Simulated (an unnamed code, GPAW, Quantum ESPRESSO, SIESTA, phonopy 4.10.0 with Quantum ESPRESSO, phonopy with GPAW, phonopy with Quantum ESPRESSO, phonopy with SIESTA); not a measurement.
# Ba3Mo (Fm-3m): modes at Γ in several programs

Aim: the zone-centre modes of Ba3Mo (Fm-3m) from the forces on displaced atoms, in more than one program.

Calculated with Quantum ESPRESSO 7.5; DFT LDA, scalar-relativistic, plane waves, JTH PAW pseudopotentials (first level).

The structure was built from a prototype and need not be the compound's stable phase.

## Step 1: Set-up

It takes space group Fm-3m (No. 225, cubic). The conventional cell has a = 9.227 Å, b = 9.227 Å, c = 9.227 Å, α = 90.00°, β = 90.00°, γ = 90.00°. Mo has 8 Ba at 4.00 Å nearest. Nearest to Ba lie 8 Ba at 4.00 Å. Ba has 4 Ba at 4.00 Å and 4 Mo at 4.00 Å nearest. Farther neighbours are not listed.

Coordinates:

```cif
data_structure
_symmetry_space_group_name_H-M 'Fm-3m'
_symmetry_Int_Tables_number 225
_cell_length_a 9.2274
_cell_length_b 9.2274
_cell_length_c 9.2274
_cell_angle_alpha 90.000
_cell_angle_beta 90.000
_cell_angle_gamma 90.000
_cell_volume 785.66
loop_
_atom_site_label
_atom_site_type_symbol
_atom_site_symmetry_multiplicity
_atom_site_Wyckoff_symbol
_atom_site_fract_x
_atom_site_fract_y
_atom_site_fract_z
_atom_site_occupancy
Mo1 Mo 4 a 0.00000 0.00000 0.00000 1
Ba1 Ba 4 b 0.00000 0.50000 0.00000 1
Ba2 Ba 8 c 0.75000 0.25000 0.75000 1
```

## Step 2: A first look

A cheap run with smearing and empty bands tells whether the crystal has a gap, which sets the smearing width and the k meshes later on.

This step: DFT PBEsol, scalar-relativistic, plane waves, PAW; PAW set soft_1 (unnamed code).

input.yaml reads:

```yaml
crystal:
  lattice:
    - [-4.61369579, 0.0, 4.61369579]
    - [0.0, 4.61369579, 4.61369579]
    - [-4.61369579, 4.61369579, 0.0]
  atoms:
    - { symbol: Mo, position: [0.0, 0.0, 0.0] }
    - { symbol: Ba, position: [0.5, 0.5, 0.5] }
    - { symbol: Ba, position: [0.75, 0.75, 0.75] }
    - { symbol: Ba, position: [0.25, 0.25, 0.25] }
kpoints:
  mp_grid: { grid: [4, 4, 4] }
hamiltonian:
  xc: pbesol
  pseudopotentials: { kind: paw, paw: { folder: soft_1 }, xc_functional: pbe }
scf:
  occupations: { method: gaussian, width: 0.1 }
output:
  forces: true
  stress: true
  eigenvalues: true
```

Started as:

```
$ dft run input.yaml --threads 4 --pin off --max-ram 9216MiB --backend cpu --events-out ev --progress --plain --runs-dir out
```

Numbers of over 12 decimals in the logs are rounded to 6 here.

Output:

```text
Engine: dft, x86_64-unknown-linux-gnu
Pseudopotentials: kind: paw
Pseudopotential: Mo, paw, valence charge 14, recommended cutoff 420 eV (normal), soft_1/Mo.paw
Pseudopotential: Ba, paw, valence charge 10, recommended cutoff 420 eV (normal), soft_1/Ba.paw
Functional definition: PBEsol
  exchange = pbesol_x
  correlation = pbesol_c
Crystal: 4 atoms, lattice volume = 196.416 Å³
Basis set: ecut = 420 eV, 3839 PW (Γ), exchange–correlation on 90×90×90 points (8 copies of the dense FFT grid, shifted against one another)
Bands: 27, of which v1, the nominal top of the filled ones, is band 22 counted from 1 (21 counted from 0)
Symmetry: 48 space group operations
Space group: Fm-3m (ITA 225), of the structure as read, at distance tolerance 5.8e-5 Å
k-points: 8 of 64
Non-local potential: Mo, projectors of the file, l = 0: 3, l = 1: 2, l = 2: 2, l = 3: 1
Non-local potential: Ba, projectors of the file, l = 0: 3, l = 1: 2, l = 2: 2, l = 3: 2
[...]
Σ components = -22480.560751   (vs F -22480.560751, Δ=0.00e0)
--- Forces (eV/Å), atoms counted from 1 ---
  atom   1  Mo     0.00000000    -0.00000000     0.00000000
  atom   2  Ba    -0.00000000    -0.00000000    -0.00000000
  atom   3  Ba    -0.00000000     0.00000000    -0.00000000
  atom   4  Ba    -0.00000000     0.00000000    -0.00000000
  max |Σ_I F_I| component: 9.25e-18 eV/Å
--- Stress (GPa, compression-positive) ---
       -4.109182       0.000000       0.000000
        0.000000      -4.109182       0.000000
        0.000000       0.000000      -4.109182
  P = ⅓ Tr σ = -4.1092 GPa (-41.092 kbar)
--- Band table (eV; the first three rows and the last of 8) ---
  k-point 0: bands = [... 18 lower, 6.0504, 6.8761, 6.8761, 6.8761, 7.3418, 7.3418, 7.3418, 8.3604, ... 1 higher]
  k-point 1: bands = [... 18 lower, 6.3111, 6.5824, 6.8013, 6.8413, 6.8413, 7.2503, 7.2503, 8.1334, ... 1 higher]
  k-point 2: bands = [... 18 lower, 6.6770, 6.7570, 6.7570, 6.8493, 6.8493, 7.0165, 7.0165, 7.5806, ... 1 higher]
  k-point 7: bands = [... 18 lower, 6.1067, 6.1829, 6.8924, 6.8990, 7.1620, 7.1620, 7.4697, 8.0714, ... 1 higher]
[key lines of the parts left out:]
SCF converged after 14 iterations
Free energy (F): -22480.560751 eV
Fermi energy:    6.889719 eV
```

The job ended after 2 s (4 threads of Intel Xeon at 2.70GHz, shared host; peak memory 0.54 GiB; 5.7 s of CPU time).

Numbers from this step:

```
pressure          : -4.109 GPa
volume per atom   : 49.10 Å³
gap on the k-mesh : 0 eV
```

No gap opens on this mesh, so smearing is kept; the start stands at -4.1 GPa.

## Step 3: Relaxing the cell, Quantum ESPRESSO LDA

A level has its own equilibrium cell, which is sought here; levels that aren't relaxed below take the first one's cell. Plane waves with JTH PAW potentials: the basis doesn't move with the atoms and converges with the cutoff.

This step: DFT LDA, scalar-relativistic, plane waves, JTH PAW pseudopotentials (Quantum ESPRESSO 7.5).

relax.py reads:

```python
import os
import numpy as np
from ase.io import read, write
from ase.calculators.espresso import Espresso, EspressoProfile
from ase.constraints import FixSymmetry
from ase.optimize import BFGS
from ase.filters import FrechetCellFilter

def calculator(label):
    return Espresso(profile=EspressoProfile(command='mpirun -n 4 pw.x -nk 4', pseudo_dir=os.path.abspath('pseudo')), directory=label,
                    pseudopotentials={'Mo': 'Mo.upf', 'Ba': 'Ba.upf'}, kpts=(8, 8, 8),
                    input_data=dict(ecutwfc=54.0, ecutrho=270.0, occupations='smearing', smearing='fd', degauss=0.00735, conv_thr=1e-10,
                                    mixing_beta=0.7, electron_maxstep=200, tprnfor=True, tstress=True, disk_io='none'))

atoms = read('POSCAR')
atoms.set_constraint(FixSymmetry(atoms, symprec=1e-3))
atoms.calc = calculator('relax')
opt = BFGS(FrechetCellFilter(atoms), trajectory='relax.traj')
if not opt.run(fmax=0.002, steps=80):
    raise RuntimeError('relaxation not converged')
print('cell', atoms.cell.cellpar().round(4), 'volume per atom', round(atoms.get_volume() / len(atoms), 4))
```

POSCAR reads:

```
Mo Ba
 1.0000000000000000
    -4.6136957900000004    0.0000000000000000    4.6136957900000004
     0.0000000000000000    4.6136957900000004    4.6136957900000004
    -4.6136957900000004    4.6136957900000004    0.0000000000000000
 Mo  Ba 
   1   3
Direct
 -0.0000000000000000  0.0000000000000000 -0.0000000000000000
  0.5000000000000000  0.5000000000000000  0.5000000000000000
  0.7500000000000000  0.7500000000000000  0.7499999999999999
  0.2500000000000000  0.2500000000000000  0.2500000000000000
```

Started as:

```
$ python relax.py
```

Output:

```text
[clock times left out]
Step          Energy          fmax
BFGS:    0   -22120.900289        1.465314
BFGS:    1   -22120.990862        1.428863
BFGS:    2   -22121.730767        1.029128
BFGS:    3   -22122.190501        0.484613
BFGS:    4   -22122.276681        0.189742
BFGS:    5   -22122.289664        0.024077
BFGS:    6   -22122.289787        0.000773
cell [ 5.6802  5.6802  5.6802 60.     60.     60.    ] volume per atom 32.3973
```

Relaxation path:

| step | energy less that of the first step (eV) | volume (Å³) |
| --- | --- | --- |
| 1 | 0.0000 | 196.42 |
| 2 | -0.0906 | 193.36 |
| 3 | -0.8305 | 166.42 |
| 4 | -1.2902 | 143.24 |
| 5 | -1.3764 | 125.34 |
| 6 | -1.3894 | 130.14 |
| 7 | -1.3895 | 129.59 |

```csv
cell as run,before,after,change
a (Å),6.525,5.680,-12.9 %
b (Å),6.525,5.680,-12.9 %
c (Å),6.525,5.680,-12.9 %
volume (Å³/atom),49.10,32.40,-34.0 %
```

The relaxed structure:

```xyz
4
Lattice="-4.0165 0.0000 4.0165 0.0000 4.0165 4.0165 -4.0165 4.0165 0.0000" Properties=species:S:1:pos:R:3 pbc="T T T"
Mo    0.0000    0.0000    0.0000
Ba   -4.0165    4.0165    4.0165
Ba   -6.0247    6.0247    6.0247
Ba   -2.0082    2.0082    2.0082
```

Numbers from this step:

```yaml
volume_per_atom: 32.40 Å³
```

The cutoff is raised for this step, since the stress converges more slowly than the forces and a low one would shrink the cell.

## Step 4: Displaced cells, Quantum ESPRESSO LDA (own cell)

At the zone centre all cells move alike, so single atoms of the unit cell are moved, by 0.02 Å along the few directions that symmetry leaves unlike.

forces.py reads:

```python
import os
import numpy as np
from ase.io import read, write
from ase.calculators.espresso import Espresso, EspressoProfile
from glob import glob

def calculator(label):
    return Espresso(profile=EspressoProfile(command='mpirun -n 4 pw.x -nk 4', pseudo_dir=os.path.abspath('pseudo')), directory=label,
                    pseudopotentials={'Mo': 'Mo.upf', 'Ba': 'Ba.upf'}, kpts=(8, 8, 8),
                    input_data=dict(ecutwfc=40.0, ecutrho=200.0, occupations='smearing', smearing='fd', degauss=0.00735, conv_thr=1e-10,
                                    mixing_beta=0.7, electron_maxstep=200, tprnfor=True, tstress=False, disk_io='none'))

forces = []
for name in sorted(glob('POSCAR-*')):
    atoms = read(name, format='vasp')
    atoms.calc = calculator(name.replace('POSCAR', 'disp'))
    forces.append(atoms.get_forces())
    print(name, 'energy', round(atoms.get_potential_energy(), 6), 'eV  largest force', round(float(abs(forces[-1]).max()), 5), 'eV/A', flush=True)
np.save('forces.npy', np.array(forces))
```

POSCAR reads:

```
Mo Ba
 1.0000000000000000
    -4.0164853999999988    0.0000000000000000    4.0164853999999988
     0.0000000000000000    4.0164853999999988    4.0164853999999997
    -4.0164853999999988    4.0164853999999979    0.0000000000000000
 Mo  Ba 
   1   3
Direct
 -0.0000000000000000  0.0000000000000000  0.0000000000000000
  0.4999999999999999  0.5000000000000000  0.5000000000000001
  0.7500000000000001  0.7499999999999999  0.7499999999999999
  0.2499999999999999  0.2500000000000000  0.2500000000000001
```

displace.py reads:

```python
import phonopy
from phonopy.interface.calculator import read_crystal_structure, write_supercells_with_displacements

cell, info = read_crystal_structure('POSCAR', interface_mode='vasp')
ph = phonopy.Phonopy(cell, supercell_matrix=[1, 1, 1], primitive_matrix='P')
ph.generate_displacements(distance=0.02)
write_supercells_with_displacements('vasp', ph.supercell, ph.supercells_with_displacements)
ph.save('phonopy_disp.yaml')
print(len(ph.supercells_with_displacements), 'displaced supercells of', len(ph.supercell), 'atoms')
```

Started as:

```
$ python displace.py
$ python forces.py
```

Output:

```text
POSCAR-001 energy -22122.281279 eV  largest force 0.00659 eV/A
POSCAR-002 energy -22122.28089 eV  largest force 0.03023 eV/A
POSCAR-003 energy -22122.280901 eV  largest force 0.02942 eV/A
```

The largest force components lie between 0.0066 and 0.030 eV/Å. The forces are taken at 40 Ry, well under the cutoff of the relaxation, so they carry a larger basis error.

## Step 5: Force constants by phonopy, Quantum ESPRESSO LDA (own cell)

Forces over shifts give the constants, symmetry fills in the rest, and the drift of the forces is removed so that the acoustic modes vanish at Γ.

phonons.py reads:

```python
import numpy as np
import phonopy

ph = phonopy.load('phonopy_disp.yaml', produce_fc=False, is_nac=False)
f = np.load('forces.npy')
ph.forces = f - f.mean(axis=1, keepdims=True)
ph.produce_force_constants()
ph.symmetrize_force_constants()
ph.run_qpoints([[0, 0, 0]])
print('THz', np.round(ph.qpoints.frequencies[0], 3))
ph.set_irreps([0, 0, 0], degeneracy_tolerance=0.05)
ph.show_irreps()
```

Started as:

```
$ python phonons.py
```

Output:

```text
THz [-0.     0.     0.     0.476  0.476  0.476  2.122  2.122  2.122  2.638
  2.638  2.638]

-------------------------------
  Irreducible representations
-------------------------------
q-point: [0. 0. 0.]
Point group: m-3m
Point group at q-point: m-3m

Original rotation matrices:

     1         2         3         4         5         6
 --------  --------  --------  --------  --------  --------
  1  0  0  -1  0  0   1  1  1  -1 -1 -1   0  1  0   0 -1  0
  0  1  0   0 -1  0   0  0 -1   0  0  1   1  0  0  -1  0  0
  0  0  1   0  0 -1  -1  0  0   1  0  0  -1 -1 -1   1  1  1

     7         8         9        10        11        12
 --------  --------  --------  --------  --------  --------
  0  0 -1   0  0  1   0  0  1   0  0 -1  -1  0  0   1  0  0
  1  1  1  -1 -1 -1  -1 -1 -1   1  1  1   0 -1  0   0  1  0
  0 -1  0   0  1  0   1  0  0  -1  0  0   1  1  1  -1 -1 -1

    13        14        15        16        17        18
 --------  --------  --------  --------  --------  --------
 -1 -1 -1   1  1  1   0 -1  0   0  1  0   0  0  1   0  0 -1
  0  0  1   0  0 -1  -1  0  0   1  0  0   0  1  0   0 -1  0
  0  1  0   0 -1  0   0  0 -1   0  0  1  -1 -1 -1   1  1  1

    19        20        21        22        23        24
 --------  --------  --------  --------  --------  --------
 -1  0  0   1  0  0  -1 -1 -1   1  1  1   0 -1  0   0  1  0
  0  0 -1   0  0  1   1  0  0  -1  0  0   1  1  1  -1 -1 -1
  0 -1  0   0  1  0   0  0  1   0  0 -1  -1  0  0   1  0  0

    25        26        27        28        29        30
 --------  --------  --------  --------  --------  --------
  1  0  0  -1  0  0   1  1  1  -1 -1 -1   0  1  0   0 -1  0
 -1 -1 -1   1  1  1   0 -1  0   0  1  0   0  0  1   0  0 -1
  0  1  0   0 -1  0   0  0 -1   0  0  1   1  0  0  -1  0  0

    31        32        33        34        35        36
 --------  --------  --------  --------  --------  --------
  0  0 -1   0  0  1  -1 -1 -1   1  1  1   0 -1  0   0  1  0
[...]
37        38        39        40        41        42
 --------  --------  --------  --------  --------  --------
[...]
43        44        45        46        47        48
 --------  --------  --------  --------  --------  --------
[...]
Transformation matrix:

-0.500  0.000 -0.500
 0.000  0.500  0.500
 0.500  0.500  0.000

Rotation matrices after transformation matrix:

     E         i        C4        S4       C4^2       sgh
 --------  --------  --------  --------  --------  --------
[...]
C4        S4       C4^2       sgh       C2        sgd
 --------  --------  --------  --------  --------  --------
[...]
C4^2       sgh       C2        sgd       C3        S6
 --------  --------  --------  --------  --------  --------
[...]
C2        sgd       C3        S6        C4        S4
 --------  --------  --------  --------  --------  --------
[...]
C3        S6        C2        sgd       C3        S6
 --------  --------  --------  --------  --------  --------
[...]
C4        S4        C3        S6        C4        S4
 --------  --------  --------  --------  --------  --------
[...]
0  1  0   0 -1  0   0  0  1   0  0 -1   0  0  1   0  0 -1
  1  0  0  -1  0  0   1  0  0  -1  0  0   0 -1  0   0  1  0

    C3        S6        C2        sgd       C3        S6
 --------  --------  --------  --------  --------  --------
  0 -1  0   0  1  0  -1  0  0   1  0  0   0 -1  0   0  1  0
  0  0  1   0  0 -1   0  0  1   0  0 -1   0  0 -1   0  0  1
 -1  0  0   1  0  0   0  1  0   0 -1  0   1  0  0  -1  0  0

    C2        sgd       C3        S6        C4        S4
 --------  --------  --------  --------  --------  --------
 -1  0  0   1  0  0   0  1  0   0 -1  0   1  0  0  -1  0  0
  0  0 -1   0  0  1   0  0 -1   0  0  1   0  0 -1   0  0  1
  0 -1  0   0  1  0  -1  0  0   1  0  0   0  1  0   0 -1  0

Character table:

  1 (  -0.000): T1u
    ( 3,   0.0) ( 3, 180.0) ( 1,   0.0) ( 1, 180.0) ( 1, 180.0) ( 1,   0.0)
    ( 1,   0.0) ( 1, 180.0) ( 1, 180.0) ( 1,   0.0) ( 1, 180.0) ( 1,   0.0)
    ( 1, 180.0) ( 1,   0.0) ( 1, 180.0) ( 1,   0.0) ( 0,   0.0) ( 0,   0.0)
    ( 1, 180.0) ( 1,   0.0) ( 0,   0.0) ( 0,   0.0) ( 1,   0.0) ( 1, 180.0)
    ( 0,   0.0) ( 0,   0.0) ( 1, 180.0) ( 1,   0.0) ( 0,   0.0) ( 0,   0.0)
    ( 1,   0.0) ( 1, 180.0) ( 0,   0.0) ( 0,   0.0) ( 1,   0.0) ( 1, 180.0)
    ( 0,   0.0) ( 0,   0.0) ( 1, 180.0) ( 1,   0.0) ( 0,   0.0) ( 0,   0.0)
    ( 1, 180.0) ( 1,   0.0) ( 0,   0.0) ( 0,   0.0) ( 1,   0.0) ( 1, 180.0)

  4 (   0.476): T1u
    ( 3,   0.0) ( 3, 180.0) ( 1,   0.0) ( 1, 180.0) ( 1, 180.0) ( 1,   0.0)
    ( 1,   0.0) ( 1, 180.0) ( 1, 180.0) ( 1,   0.0) ( 1, 180.0) ( 1,   0.0)
    ( 1, 180.0) ( 1,   0.0) ( 1, 180.0) ( 1,   0.0) ( 0,   0.0) ( 0,   0.0)
    ( 1, 180.0) ( 1,   0.0) ( 0,   0.0) ( 0,   0.0) ( 1,   0.0) ( 1, 180.0)
    ( 0,   0.0) ( 0,   0.0) ( 1, 180.0) ( 1,   0.0) ( 0,   0.0) ( 0,   0.0)
    ( 1,   0.0) ( 1, 180.0) ( 0,   0.0) ( 0,   0.0) ( 1,   0.0) ( 1, 180.0)
    ( 0,   0.0) ( 0,   0.0) ( 1, 180.0) ( 1,   0.0) ( 0,   0.0) ( 0,   0.0)
    ( 1, 180.0) ( 1,   0.0) ( 0,   0.0) ( 0,   0.0) ( 1,   0.0) ( 1, 180.0)

  7 (   2.122): T2g
[...]
10 (   2.638): T1u
    ( 3,   0.0) ( 3, 180.0) ( 1,   0.0) ( 1, 180.0) ( 1, 180.0) ( 1,   0.0)
    ( 1,   0.0) ( 1, 180.0) ( 1, 180.0) ( 1,   0.0) ( 1, 180.0) ( 1,   0.0)
    ( 1, 180.0) ( 1,   0.0) ( 1, 180.0) ( 1,   0.0) ( 0,   0.0) ( 0,   0.0)
    ( 1, 180.0) ( 1,   0.0) ( 0,   0.0) ( 0,   0.0) ( 1,   0.0) ( 1, 180.0)
    ( 0,   0.0) ( 0,   0.0) ( 1, 180.0) ( 1,   0.0) ( 0,   0.0) ( 0,   0.0)
    ( 1,   0.0) ( 1, 180.0) ( 0,   0.0) ( 0,   0.0) ( 1,   0.0) ( 1, 180.0)
    ( 0,   0.0) ( 0,   0.0) ( 1, 180.0) ( 1,   0.0) ( 0,   0.0) ( 0,   0.0)
    ( 1, 180.0) ( 1,   0.0) ( 0,   0.0) ( 0,   0.0) ( 1,   0.0) ( 1, 180.0)
```

Worked out from the results:

```yaml
highest_optical_zone_centre_mode_no_lo_to_term: 88 cm⁻¹
lowest_optical_zone_centre_mode: 15.89 cm⁻¹
```

No LO-TO term; unit eigenvectors of the mass-weighted matrix. The modes at Γ (shares of kinetic energy by element, %):

| mode | frequency (cm⁻¹) | symmetry | Mo % | Ba % |
| --- | --- | --- | --- | --- |
| 1 | 0.0 | T1u | 19 | 81 |
| 2 | 0.0 | T1u | 19 | 81 |
| 3 | 0.0 | T1u | 19 | 81 |
| 4 | 15.9 | T1u | 77 | 23 |
| 5 | 15.9 | T1u | 77 | 23 |
| 6 | 15.9 | T1u | 77 | 23 |
| 7 | 70.8 | T2g | 0 | 100 |
| 8 | 70.8 | T2g | 0 | 100 |
| 9 | 70.8 | T2g | 0 | 100 |
| 10 | 88.0 | T1u | 4 | 96 |
| 11 | 88.0 | T1u | 4 | 96 |
| 12 | 88.0 | T1u | 4 | 96 |

Displacements in mode 4 (15.9 cm⁻¹), the largest set to 1:
```
Mo1  1.00  0.00  0.00
Ba2 -0.42  0.00  0.00
Ba3 -0.14  0.00  0.00
Ba4 -0.14  0.00  0.00
```

Displacements in mode 8 (70.8 cm⁻¹), the largest set to 1:
```
Mo1  0.00  0.00  0.00
Ba2  0.00  0.00  0.00
Ba3  1.00 -0.10 -0.31
Ba4 -1.00  0.10  0.31
```

The lowest optical mode at Γ lies at 16 cm⁻¹.

## Step 6: Relaxing the cell, GPAW LDA

A level has its own equilibrium cell, which is sought here; levels that aren't relaxed below take the first one's cell. Plane waves don't move with the atoms and converge with the cutoff; the PAW setups add fixed atomic parts.

This step: DFT LDA, scalar-relativistic, plane waves, GPAW PAW setups (GPAW 26.7.0).

relax.py reads:

```python
import os
import numpy as np
from ase.io import read, write
from gpaw import GPAW, PW, FermiDirac
from ase.constraints import FixSymmetry
from ase.optimize import BFGS
from ase.filters import FrechetCellFilter

def calculator(label):
    return GPAW(mode=PW(650), xc='LDA', kpts={'size': (10, 10, 10), 'gamma': True}, occupations=FermiDirac(0.1),
                convergence={'forces': 1e-4, 'density': 1e-7}, maxiter=200, txt=label + '.txt')

atoms = read('POSCAR')
atoms.set_constraint(FixSymmetry(atoms, symprec=1e-3))
atoms.calc = calculator('relax')
opt = BFGS(FrechetCellFilter(atoms), trajectory='relax.traj')
if not opt.run(fmax=0.002, steps=80):
    raise RuntimeError('relaxation not converged')
print('cell', atoms.cell.cellpar().round(4), 'volume per atom', round(atoms.get_volume() / len(atoms), 4))
```

POSCAR is that of step 4.

Started as:

```
$ mpirun -n 4 gpaw python relax.py
```

Output:

```text
[clock times left out]
Step          Energy          fmax
BFGS:    0      -15.379295        0.018528
BFGS:    1      -15.379305        0.017469
BFGS:    2      -15.379372        0.000089
cell [ 5.6736  5.6736  5.6736 60.     60.     60.    ] volume per atom 32.2849
cell [ 5.6736  5.6736  5.6736 60.     60.     60.    ] volume per atom 32.2849
cell [ 5.6736  5.6736  5.6736 60.     60.     60.    ] volume per atom 32.2849
cell [ 5.6736  5.6736  5.6736 60.     60.     60.    ] volume per atom 32.2849
```

The steps of the relaxation:

```csv
step,energy less that of the first step (eV),volume (Å³)
1,0.0000,129.59
2,0.0000,129.56
3,-0.0001,129.14
```

| conventional cell, symmetrised | before | after | change |
| --- | --- | --- | --- |
| a (Å) | 8.033 | 8.024 | -0.1 % |
| b (Å) | 8.033 | 8.024 | -0.1 % |
| c (Å) | 8.033 | 8.024 | -0.1 % |
| volume (Å³/atom) | 32.40 | 32.28 | -0.3 % |

Final coordinates:

```
Mo Ba
1.0
    -4.01184    0.00000    4.01184
     0.00000    4.01184    4.01184
    -4.01184    4.01184    0.00000
Mo Ba
1 3
Direct
  0.00000 0.00000 0.00000
  0.50000 0.50000 0.50000
  0.75000 0.75000 0.75000
  0.25000 0.25000 0.25000
```

Numbers from this step:

```yaml
volume_per_atom: 32.28 Å³
```

Its volume is 0.3 % below that of the first level. The cutoff is raised for this step, since the stress converges more slowly than the forces and a low one would shrink the cell.

(Part 1 of 2 ends here.)

[Host names and launcher messages were left out of these logs when they were recorded.]

[Logs are printed without paths, hosts, clocks, repeated set-up lines and the standing remarks that a program may print on its own settings, such as how far it seeks lower states.]

[Hosts, paths, dates, database ids (printed as entryN), source tags and the programs' standing remarks are cut or masked in the printed files.]
